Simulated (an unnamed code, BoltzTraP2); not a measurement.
# Band extrema and thermoelectric coefficients of MgPbO2 (invented, alpha-NaFeO2 type), part 2 of 3

How do electrons and holes move in MgPbO2 (invented, alpha-NaFeO2 type)? Find the band edges, their curvature and the transport coefficients against doping.

unnamed code; DFT PBEsol, scalar-relativistic, plane waves, PAW.

So far, gap on the ground-state mesh (eV): step 2 (a first look on a coarse mesh) 0.415; step 3 (relaxing cell and atoms, k-mesh 9×9×9) 0.618; step 4 (relaxing cell and atoms, k-mesh 9×9×9, smearing width 0.02 eV) 0.608. The relaxed cell has a = 3.277, c = 17.031 Å (conventional setting).

## Step 5: Tight relaxation

The runs that follow take small differences, which need a base closer to rest than an ordinary relaxation gives.

The input, input.yaml:

```yaml
crystal:
  lattice:
    - [1.6385577349, 0.9460219233, 5.6769535292]
    - [-1.6385577349, 0.9460219233, 5.6769535292]
    - [0.0, -1.8920433247, 5.6769536162]
  atoms:
    - { symbol: Mg, position: [1.0, 0.0, 0.0] }
    - { symbol: Pb, position: [0.5, 0.5, 0.5] }
    - { symbol: O, position: [0.2682381955, 0.2682381955, 0.2682381955] }
    - { symbol: O, position: [0.7317618045, 0.7317618045, 0.7317618045] }
kpoints:
  mp_grid: { grid: [9, 9, 9] }
hamiltonian:
  xc: pbesol
scf:
  occupations: { method: fixed }
output:
  forces: true
  stress: true
  eigenvalues: true
  write_density: true
  write_potential: true
  elf: true
  volumetric_format: npy
relax:
  adjacent_minimum: "off"
  f_tol: 0.001
  max_steps: 60
  cell: { stress_tol: 0.01 }
```

Command:

```
$ dft run input.yaml --threads 2 --pin off --max-ram 5120MiB --backend cpu --events-out ev --progress --plain --runs-dir out
```

Numbers of over 12 decimals in the logs are rounded to 6 here.

The log of the run:

```text
[...]
Crystal: 4 atoms, lattice volume = 52.799 Å³
Basis set: ecut = 420 eV, 1051 PW (Γ), FFT grids on a1−a2, a2, −a2+a3, exchange–correlation on 48×80×48 points (8 copies of the dense FFT grid, shifted against one another)
Bands: 22, of which v1, the nominal top of the filled ones, is band 18 counted from 1 (17 counted from 0)
Symmetry: 12 space group operations
[...]
k-points: 85 of 729
[...]
SCF iter   1: F=—  HF=-14790.304169 eV  |F-HF|=—  |Δ(HF+E_count)|=         —  Δρ=1.46e-2  dr2=1.06e-1  ethr=1.77e-3  ⟨swp⟩=4.9  Hψ=7556  notcnv=0  defer=165
[...]
SCF iter   6: F=-14790.279662 eV  HF=-14790.279662 eV  |F-HF|=1.81e-8  |Δ(HF+E_count)|=   2.52e-6  Δρ=1.45e-5  dr2=4.73e-8  ethr=2.78e-10  ⟨swp⟩=10.9  Hψ=16369  notcnv=0
SCF 1 converged in 6 iterations: F = -14790.279662 eV  dr2 = 4.73e-8
[...]
relax step   1: F+E_penalty+E_count = -14790.27966190 eV  Δ(F+E_penalty+E_count) = +0.000e0 eV  max|allowed force component| = 1.834e-3 eV/Å  Δτ_max = 0.0000 Å  P = -0.032 GPa  Ω = 52.799 Å³  (6 SCF iters, dr2 threshold 1.00e-7 eV, accepted)
Crystal: 4 atoms, lattice volume = 52.787 Å³
[...]
SCF iter   4: F=-14790.279701 eV  HF=-14790.279701 eV  |F-HF|=1.04e-10  |Δ(HF+E_count)|=   1.18e-8  Δρ=2.34e-6  dr2=1.72e-9  ethr=1.27e-11  ⟨swp⟩=7.9  Hψ=13572  notcnv=0
SCF 2 converged in 4 iterations: F = -14790.279701 eV  dr2 = 1.72e-9
relax step   2: F+E_penalty+E_count = -14790.27970069 eV  Δ(F+E_penalty+E_count) = -3.879e-5 eV  max|allowed force component| = 2.497e-3 eV/Å  Δτ_max = 0.0000 Å  P = -0.007 GPa  Ω = 52.787 Å³  energy of the carried Pulay correction = +3.669e-5 eV  (4 SCF iters, dr2 threshold 4.59e-9 eV, accepted)
Crystal: 4 atoms, lattice volume = 52.785 Å³
[...]
SCF iter   4: F=-14790.279708 eV  HF=-14790.279708 eV  |F-HF|=5.09e-11  |Δ(HF+E_count)|=  4.06e-10  Δρ=1.52e-6  dr2=4.21e-10  ethr=1.78e-12  ⟨swp⟩=6.7  Hψ=11550  notcnv=0
SCF 3 converged in 4 iterations: F = -14790.279708 eV  dr2 = 4.21e-10
relax step   3: F+E_penalty+E_count = -14790.27970810 eV  Δ(F+E_penalty+E_count) = -7.403e-6 eV  max|allowed force component| = 7.533e-4 eV/Å  Δτ_max = 0.0002 Å  P = -0.003 GPa  Ω = 52.785 Å³  energy of the carried Pulay correction = +4.340e-5 eV  (4 SCF iters, dr2 threshold 6.42e-10 eV, accepted)
[...]
relax step   4: F+E_penalty+E_count = -14790.27965759 eV  Δ(F+E_penalty+E_count) = +5.050e-5 eV  max|allowed force component| = 7.534e-4 eV/Å  Δτ_max = 0.0000 Å  P = -0.005 GPa  Ω = 52.785 Å³  stress off target by 1.31e-2 GPa  SCF on the basis re-selected at this cell (its energy is not comparable with the rows above)  (5 SCF iters)
[...]
relax step   5: F+E_penalty+E_count = -14790.27966701 eV  Δ(F+E_penalty+E_count) = -9.417e-6 eV  max|allowed force component| = 3.434e-4 eV/Å  Δτ_max = 0.0001 Å  P = +0.003 GPa  Ω = 52.782 Å³  energy of the carried Pulay correction = +9.251e-6 eV  (4 SCF iters, dr2 threshold 4.27e-10 eV, accepted)
[...]
SCF iter   1: F=—  HF=-14790.279677 eV  |F-HF|=—  |Δ(HF+E_count)|=         —  Δρ=1.29e-6  dr2=3.72e-10  ethr=2.28e-8  ⟨swp⟩=4.0  Hψ=13540  notcnv=0  defer=170
eigensolver tolerance schedule: the retry pair's looser diagonalisation over-reported the residual by 22108.35 of it (diagonalisation noise at 0.19 of the residual, at the tolerance the schedule requests for it); recorded, not acted on — ethr = c·dr2/N_el stays at c = 1.0e-1
SCF iter   2: F=—  HF=-14790.279662 eV  |F-HF|=—  |Δ(HF+E_count)|=   1.47e-5  Δρ=4.91e-7  dr2=1.01e-10  ethr=1.03e-12  ⟨swp⟩=3.4  Hψ=4841  notcnv=0  defer=159
[...]
SCF iter   6: F=-14790.279662 eV  HF=-14790.279662 eV  |F-HF|=7.28e-12  |Δ(HF+E_count)|=  5.46e-12  Δρ=3.52e-8  dr2=3.46e-13  ethr=1.00e-12  ⟨swp⟩=5.0  Hψ=6877  notcnv=0
SCF 6 converged in 6 iterations: F = -14790.279662 eV  dr2 = 3.46e-13
relax step   6: F+E_penalty+E_count = -14790.27966188 eV  Δ(F+E_penalty+E_count) = +5.132e-6 eV  max|allowed force component| = 3.413e-4 eV/Å  Δτ_max = 0.0000 Å  P = +0.003 GPa  Ω = 52.782 Å³  stress off target by 5.17e-3 GPa  SCF on the basis re-selected at this cell (its energy is not comparable with the rows above)  (6 SCF iters)
[...]
SCF converged after 6 iterations
Free energy (F): -14790.279662 eV
[...]
Internal energy: -14790.279662 eV  (E = F + TS)
E sigma→0 (E₀):  -14790.279662 eV
Fermi energy:    10.309226 eV
[...]
--- Forces (eV/Å), atoms counted from 1 ---
  atom   1  Mg     0.00000000     0.00000000     0.00000000
  atom   2  Pb     0.00000000     0.00000000     0.00000000
  atom   3  O      0.00000000     0.00000000     0.00034130
  atom   4  O     -0.00000000    -0.00000000    -0.00034130
  max |Σ_I F_I| component: 8.42e-30 eV/Å
--- Stress (GPa, compression-positive) ---
        0.002087      -0.000000       0.000000
       -0.000000       0.002087       0.000000
        0.000000       0.000000       0.005170
  P = ⅓ Tr σ = 0.0031 GPa (0.031 kbar)
--- Band table (eV; the first three rows and the last of 85) ---
  k-point 0: bands = [... 14 lower, 8.3952, 8.3952, 8.6598, 8.6598, 13.1467, 16.6670, 19.0609, 19.0609]
  k-point 1: bands = [... 14 lower, 8.3201, 8.4916, 8.5997, 9.1607, 13.4995, 16.6057, 17.6889, 18.7540]
  k-point 2: bands = [... 14 lower, 8.1529, 8.4088, 8.4269, 9.6545, 14.2509, 14.6966, 17.5905, 18.0069]
  k-point 84: bands = [... 14 lower, 8.1437, 8.2808, 8.7823, 10.2788, 12.4987, 17.4715, 17.9510, 18.9134]
--- Relaxed structure (4 steps of the walk, 4 accepted, 2 SCFs on fresh bases) ---
[...]
cell:  # Å, volume = 52.7821 Å³
    - [1.638285, 0.945864, 5.676980]
    - [-1.638285, 0.945864, 5.676980]
    - [0, -1.891728, 5.676980]
  atoms:
    - { symbol: Mg, position: [1.0, 5.551115123125783e-17, 0.0] }
    - { symbol: Pb, position: [0.500000, 0.500000, 0.500000] }
    - { symbol: O, position: [0.268249, 0.268249, 0.268249] }
    - { symbol: O, position: [0.731751, 0.731751, 0.731751] }
```

Run time: 17 s. Hardware: 2 threads of Arm Neoverse V1, shared host; peak memory 0.4 GiB.

Little changed from the start: no atom moved by 0.005 Å and no cell edge by 0.1 %.

This step gave:

```
pressure                            : 0.003114 GPa
gap on the ground-state mesh        : 0.6059 eV
direct gap on the ground-state mesh : 1.517 eV
```

ELF in the ac plane of the conventional cell at fractional y = 0.333, with atoms of Mg and Pb and O within 0.2 Å of it. It is the smooth field of the valence electrons, not physical close to the nuclei.

Ten even steps from '_' (0.04) to '@' (0.79), each cell a mean:
```
::::----::....____________..
++######**--::__________..::
::::----::::::----------::::
--::....::====::..____::====
--......::--==--::....::====
::--====--::::::------::::::
++**####**--..__________..--
..........____..............
..______..--**%%%%%%%%%%##==
==..____--**@@@@%%**##@@@@%%
::::::::..::==**##%%####++--
--========--::..........::::
----------::::..______....::
::------::::..__________....
++******++==::__________..::
..::::::..__..----------..__
::------::..__::------::....
++******++--::__________..--
::::::::::....__________....
--========--::..______..::--
--======--::::::::::::::::::
::......::--++%%%%%%%%%%**==
==..____--##@@@@%%####@@@@%%
..________::==**########++--
```
Columns run along a (3.3 Å), rows up along c (17.0 Å), edges of the conventional cell, whose origin can differ from the input's. Atoms in or near the plane, at fractional coordinates: Mg at (0.67, 0.33), Pb at (0.67, 0.83), O at (0.67, 0.60), O at (0.67, 0.07).

Electrostatic potential energy in the ac plane of the conventional cell at fractional y = 0.333, with atoms of Mg and Pb and O within 0.2 Å of it. With pseudopotentials it is smooth inside the atoms' cores, unlike the true potential.

Ten even steps from '0' (-32 eV) to '9' (14 eV), each cell a mean:
```
98889999999999
99999999999999
99999986544578
78998510122003
89998630111015
99999987766789
99999999999999
98888999999999
98889998656799
99999983000279
98889998767899
65556889999988
76667889999988
99999999999999
99999998877899
99999862000157
99999874211368
99999999888999
99999999999999
75556789999988
76667889999998
99999997545699
99999983000279
88888999888999
```
Columns run along a (3.3 Å; values clipped at the 3rd and 97th percentile), rows up along c (17.0 Å), edges of the conventional cell, whose origin can differ from the input's. Atoms in or near the plane, at fractional coordinates: Mg at (0.67, 0.33), Pb at (0.67, 0.83), O at (0.67, 0.60), O at (0.67, 0.07).

Valence density in the ac plane of the conventional cell at fractional y = 0.333, with atoms of Mg and Pb and O within 0.2 Å of it. It is the smooth field of the valence electrons, not physical close to the nuclei.

Ten steps, logarithmic in the rise over the least value, from '_' (0 e/Å³) to '@' (16 e/Å³), each cell a mean:
```
..........__________________
..::::::....______________..
............::----====--::..
::..__....--==**##%%%%##++==
::..__....--==**######**++--
..............::::::::::....
..::::::....______________..
__........__________________
__________..::--==++++==::..
..______..::--**##%%##**==::
............::--======--::..
::------::::....______......
::::----::....__________....
....::......________________
..::::::....____......____..
____....____..**%%@@@@##--..
..............++##%%%%**::..
..::::::....______________..
....::::....______________..
::------::::..__________....
::::--::::..................
....__......::==++**++==--::
..______..::--**######**==::
__________....::--==----::..
```
Columns run along a (3.3 Å), rows up along c (17.0 Å), edges of the conventional cell, whose origin can differ from the input's. Atoms in or near the plane, at fractional coordinates: Mg at (0.67, 0.33), Pb at (0.67, 0.83), O at (0.67, 0.60), O at (0.67, 0.07).

## Step 6: Band mesh and path

A mesh of 18×18×18 points at fixed density shows where the extrema lie and feeds the interpolation.

The input, input.yaml:

```yaml
crystal:
  lattice:
    - [1.6382847212, 0.9458642988, 5.6769799436]
    - [-1.6382847212, 0.9458642988, 5.6769799436]
    - [0.0, -1.8917280756, 5.6769800306]
  atoms:
    - { symbol: Mg, position: [1.0, 0.0, 0.0] }
    - { symbol: Pb, position: [0.5, 0.5, 0.5] }
    - { symbol: O, position: [0.2682486343, 0.2682486343, 0.2682486343] }
    - { symbol: O, position: [0.7317513657, 0.7317513657, 0.7317513657] }
kpoints:
  mp_grid: { grid: [9, 9, 9] }
  band_path:
    path:
      - [[0.0, 0.0, 0.0], [0.5, 0.5, 0.5], [0.81482653, 0.18517347, 0.5]]
      - [[0.5, -0.18517347, 0.18517347], [0.5, 0.0, 0.0], [0.0, 0.0, 0.0], [0.34258674, -0.34258674, 0.0]]
      - [[0.65741326, 0.0, 0.34258674], [0.5, 0.0, 0.5], [0.0, 0.0, 0.0]]
    npoints: 8
hamiltonian:
  xc: pbesol
scf:
  occupations: { method: gaussian, width: 0.01 }
  n_extra_bands: 10
output:
  eigenvalues: true
  boltztrap: { nscf_kmesh: [18, 18, 18] }
checkpoint:
  read: start.run
  write: ck
  compress: false
  write_wavefunctions: false
  write_every: 100000
```

The log of the run:

```text
Warning: checkpoint.read: basis.xc_grid differs: saved 2, current 1 (points along each axis for each point of the dense box; where the key is left out runs that use forces, runs that use the stress, dielectric runs by a finite field, finite-displacement phonons, runs of phonons.displacement_patterns under a GGA or a meta-GGA, phonons by method: dfpt, dielectric runs by the response, runs on support functions, runs on [...]
Warning: checkpoint.read: basis.fft_grid_basis: the saved state records [[1, -1, 0], [0, 1, 0], [0, -1, 1]]; without it this run's FFT boxes would lie on [[1, 0, -1], [0, 1, -1], [0, 0, 1]]; this run lays them on the saved basis, on which the saved density and orbitals are stored
[...]
Crystal: 4 atoms, lattice volume = 52.782 Å³
Basis set: ecut = 420 eV, 1051 PW (Γ), FFT grids on a1−a2, a2, −a2+a3
Bands: 28, of which v1, the nominal top of the filled ones, is band 18 counted from 1 (17 counted from 0)
Symmetry: 12 space group operations
[...]
k-points: 85 of 729
[...]
SCF iter   6: F=-14790.279666 eV  HF=-14790.279666 eV  |F-HF|=0.00e0  |Δ(HF+E_count)|=  3.64e-12  Δρ=3.04e-8  dr2=3.66e-13  ethr=1.00e-12  ⟨swp⟩=1.5  Hψ=6048  notcnv=0
SCF 1 converged in 6 iterations: F = -14790.279666 eV  dr2 = 3.66e-13
[...]
NSCF: frozen V_eff on 59 k-points
[...]
SCF converged after 6 iterations
Free energy (F): -14790.279666 eV
[...]
Internal energy: -14790.279666 eV  (E = F + TS)
E sigma→0 (E₀):  -14790.279666 eV
Fermi energy:    10.612080 eV
[...]
--- Band table (eV; the first three rows and the last of 85) ---
  k-point 0: bands = [... 14 lower, 8.3952, 8.3952, 8.6598, 8.6598, 13.1467, 16.6670, 19.0609, 19.0609, ... 6 higher]
  k-point 1: bands = [... 14 lower, 8.3201, 8.4916, 8.5996, 9.1607, 13.4995, 16.6057, 17.6889, 18.7540, ... 6 higher]
  k-point 2: bands = [... 14 lower, 8.1529, 8.4088, 8.4269, 9.6545, 14.2509, 14.6966, 17.5905, 18.0069, ... 6 higher]
  k-point 84: bands = [... 14 lower, 8.1437, 8.2808, 8.7823, 10.2788, 12.4987, 17.4715, 17.9510, 18.9134, ... 6 higher]
```

Wall time 16 s (2 threads); peak memory 0.59 GiB.

The electronic bands at the labelled points (eV, zero at the Fermi level of the run; v1 is the highest filled band, c1 the lowest empty one):

```tsv
point	v4	v3	v2	v1	c1	c2	c3
Γ	-2.22	-2.22	-1.95	-1.95	2.54	6.05	8.45
halfway	-2.32	-1.85	-1.85	-1.30	1.99	6.45	8.55
T	-2.39	-1.78	-1.78	-0.21	1.14	7.01	8.66
halfway	-2.97	-2.72	-2.26	-0.96	3.53	3.91	5.44
H2	-4.25	-2.86	-2.81	-1.31	1.94	2.02	6.05
jump to H0	-4.25	-2.86	-2.81	-1.31	1.94	2.02	6.05
halfway	-3.78	-3.17	-2.94	-0.73	1.47	3.69	5.63
L	-3.69	-2.69	-2.61	-0.88	1.37	4.99	6.10
halfway	-2.50	-2.28	-2.24	-0.89	3.44	3.96	7.10
Γ	-2.22	-2.22	-1.95	-1.95	2.54	6.05	8.45
halfway	-3.10	-2.62	-1.90	-0.73	2.79	4.32	5.72
S0	-3.93	-3.18	-2.65	-1.22	1.94	2.00	6.06
jump to S2	-3.93	-3.18	-2.65	-1.22	1.94	2.00	6.06
halfway	-3.45	-2.63	-2.30	-1.90	0.79	3.87	5.80
F	-3.17	-2.54	-2.06	-2.00	0.19	5.55	5.92
halfway	-2.72	-2.13	-2.00	-0.94	3.04	3.95	7.17
Γ	-2.22	-2.22	-1.95	-1.95	2.54	6.05	8.45
```

The electronic bands as a text plot (rows in eV, shown from -5.8 to 4.7 only; labels by their first letter):

```
    4.5 |          ++      +   +++          +        +    +  +
    4.1 |         +               +        + ++     +      ++
    3.6 |         +       +       +        +   +
    3.2 |        +   +             +     ++                +++
    2.8 |          ++ +             +++ +   +   +  +          ++
    2.3 |++     +       ++       +     +          +             +
    1.9 |  +         ++++      ++            ++  +        +
    1.4 |   + ++         ++++++                ++ ++
    1.0 |    +                                      +    +
    0.6 |                                            +
    0.1 |                                             +++
   -0.3 |    ****
   -0.8 |   *    **      **********        ******          **
   -1.2 |  *       **  **          **    **      **      **  **
   -1.6 | ******     **              ** *          *    *      *
   -2.1 |**   *****               **************    *************
   -2.5 |* ************      ********  * ****   ** ******  **** *
   -3.0 |*      *************  **    ****   ***   **   ****   ***
   -3.4 |        *****        *     *    **    * * *****     * *
   -3.8 | **         **   ****     *       * ****** **  *  ** *
   -4.3 |   * *****   ****       **         *      *     *****
   -4.7 |    *     **    *********           ******       *
   -5.2 |            **** **   **                 **     *
   -5.6 |                   ***                     *****
         Γ   T        H|H    L         Γ         S|S   F        Γ
```

The path shows an indirect gap of 0.40 eV (valence top at T, conduction bottom at F). The least direct gap is 1.35 eV.

## Step 7: Search between mesh points

An extremum need not lie on a mesh point. Small steps around each candidate give slope and curvature, and a Newton step moves towards the true extremum.

input.yaml, the sections that differ from step 6:

```yaml
kpoints:
  mp_grid: { grid: [9, 9, 9] }
output:
  eigenvalues: true
  eigenstates:
    kpoints:
      - [0.0, 0.222222222, -0.222222222]
      - [0.016258586, 0.205963636, -0.222222222]
      - [0.009386901, 0.231609123, -0.240996018]
      - [0.05633921, 0.278561432, -0.165883012]
      - [0.018134098, 0.217363207, -0.235497301]
      - [0.004859015, 0.204088125, -0.208947144]
      - [0.051334394, 0.250563503, -0.182384384]
      - [-0.028341281, 0.170887829, -0.26206006]
      - [0.046475378, 0.268697601, -0.195659463]
      - [-0.033200296, 0.189021926, -0.275335139]
      - [-0.016258586, 0.238480808, -0.222222222]
      - [-0.009386901, 0.212835321, -0.203448426]
      - [-0.05633921, 0.165883012, -0.278561433]
      - [-0.018134098, 0.227081237, -0.208947144]
      - [-0.004859015, 0.24035632, -0.235497301]
      - [-0.051334394, 0.193880941, -0.26206006]
      - [0.028341281, 0.273556616, -0.182384384]
      - [-0.046475378, 0.175746844, -0.248784981]
      - [0.033200296, 0.255422518, -0.169109306]
# crystal, hamiltonian, scf, checkpoint: as in step 6
```

The log of the run:

```text
[...]
Crystal: 4 atoms, lattice volume = 52.782 Å³
Basis set: ecut = 420 eV, 1051 PW (Γ), FFT grids on a1−a2, a2, −a2+a3
Bands: 28, of which v1, the nominal top of the filled ones, is band 18 counted from 1 (17 counted from 0)
Symmetry: 12 space group operations
[...]
k-points: 85 of 729
[...]
SCF iter   6: F=-14790.279666 eV  HF=-14790.279666 eV  |F-HF|=0.00e0  |Δ(HF+E_count)|=  3.64e-12  Δρ=3.04e-8  dr2=3.66e-13  ethr=1.00e-12  ⟨swp⟩=1.5  Hψ=6048  notcnv=0
SCF 1 converged in 6 iterations: F = -14790.279666 eV  dr2 = 3.66e-13
[...]
SCF converged after 6 iterations
Free energy (F): -14790.279666 eV
[...]
Internal energy: -14790.279666 eV  (E = F + TS)
E sigma→0 (E₀):  -14790.279666 eV
Fermi energy:    10.612080 eV
[...]
--- Band table (eV; the first three rows and the last of 85) ---
  k-point 0: bands = [... 14 lower, 8.3952, 8.3952, 8.6598, 8.6598, 13.1467, 16.6670, 19.0609, 19.0609, ... 6 higher]
  k-point 1: bands = [... 14 lower, 8.3201, 8.4916, 8.5996, 9.1607, 13.4995, 16.6057, 17.6889, 18.7540, ... 6 higher]
  k-point 2: bands = [... 14 lower, 8.1529, 8.4088, 8.4269, 9.6545, 14.2509, 14.6966, 17.5905, 18.0069, ... 6 higher]
  k-point 84: bands = [... 14 lower, 8.1437, 8.2808, 8.7823, 10.2788, 12.4987, 17.4715, 17.9510, 18.9134, ... 6 higher]
```

Wall time 3.7 s (2 threads); peak memory 0.38 GiB.

(Continued in part 3 of 3.)

[Launcher and loader lines and one remark on files are left out of these logs.]

[Logs are printed without paths, hosts, clocks, repeated set-up lines and the standing remarks that a program may print on its own settings, such as how far it seeks lower states.]

[Hosts, paths, dates, database ids (printed as entryN), source tags and the programs' standing remarks are cut or masked in the printed files.]
